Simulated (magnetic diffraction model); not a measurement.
**Solving a magnetic structure from powder neutron data: Al2CuS4**

Space group Fd-3m (no. 227, origin choice 1), a = 10.0380 Å.

```
site  atom       x       y       z
  8a    Cu     1/2       0     1/2
 32e     S  0.6391  0.1391  0.3609
 16d    Al     3/8     5/8     3/8
```

The compound is invented for this exercise: a known structure type with other elements, its cell scaled to their sizes and not relaxed.

Only Cu is taken to order (form factors of Cu2+); orders and moment sizes are assumed, and not adapted to the symmetry. Radiation: neutrons of λ = 4.2 Å, 5° to 100°; isotropic B of 0.54 Å² (Cu), 0.68 Å² (S) and 0.89 Å² (Al). Simulated constant-wavelength pattern: nuclear and magnetic terms add, the magnetic one as |2.695 fm × Σ f S⊥ exp(2πi Q·r) exp(−B s²)|², summed over all Q at one angle with the factor 1/(sin²θ cos θ). For collinear order S is the moment m, which repeats by lattice and centring translations R with the sign exp(−2πi k·R). Free-ion form factors, Sears's scattering lengths of 1992, no absorption; a label names one of the reflections at its angle. The strongest nuclear line in the range is 100, and lines under 0.2 are left out.

Above the ordering temperature:

| 2θ (°) | index | I |
| --- | --- | --- |
| 42.49 | (1 1 1) | 0.4 |
| 72.56 | (2 2 0) | 57.9 |
| 87.87 | (3 1 1) | 100.0 |
| 92.89 | (2 2 2) | 7.3 |

Below it (cell unchanged):

| 2θ (°) | I |
| --- | --- |
| 42.49 | 3.0 |
| 49.47 | 2.9 |
| 72.56 | 57.9 |
| 87.87 | 102.0 |
| 92.89 | 8.5 |

**Question.** Find the propagation vector, then choose among these models:
A. collinear moments along [001], 0.93 μB on Cu; signs + at (1/2, 0, 1/2), + at (1/4, 1/4, 1/4)
B. collinear moments along [001], 0.93 μB on Cu; signs + at (1/2, 0, 1/2), − at (1/4, 1/4, 1/4)
C. collinear moments along [101], 0.93 μB on Cu; signs + at (1/2, 0, 1/2), + at (1/4, 1/4, 1/4)
D. collinear moments along [101], 0.93 μB on Cu; signs + at (1/2, 0, 1/2), − at (1/4, 1/4, 1/4)

No line moves, and magnetic intensity falls on nuclear lines such as the one at 42.49°; new lines at (2 0 0) have whole indices that obey the lattice centring, at places with no nuclear intensity to speak of, so the magnetic cell equals the chemical primitive cell: k = 0.

Magnetic intensity, observed (below minus above) and for each model:

| 2θ (°) | index | observed | A | B | C | D |
| --- | --- | --- | --- | --- | --- | --- |
| 42.49 | (1 1 1) | 2.6 | 2.6 | 2.6 | 2.6 | 2.6 |
| 49.47 | (2 0 0) | 2.9 | <0.2 | 2.9 | <0.2 | 2.9 |
| 72.56 | (2 2 0) | <0.2 | 2.8 | <0.2 | 2.8 | <0.2 |
| 87.87 | (3 1 1) | 2.0 | 2.0 | 2.0 | 2.0 | 2.0 |
| 92.89 | (2 2 2) | 1.2 | <0.2 | 1.2 | <0.2 | 1.2 |

Models B and D match alike on every line, so these data can't choose among them (such ties are often domains of one structure).

The structure used: k = (0 0 0), collinear moments along [101], 0.93 μB on Cu; signs + at (1/2, 0, 1/2), − at (1/4, 1/4, 1/4).

[Logs are printed without paths, hosts, clocks, repeated set-up lines and the standing remarks that a program may print on its own settings, such as how far it seeks lower states.]
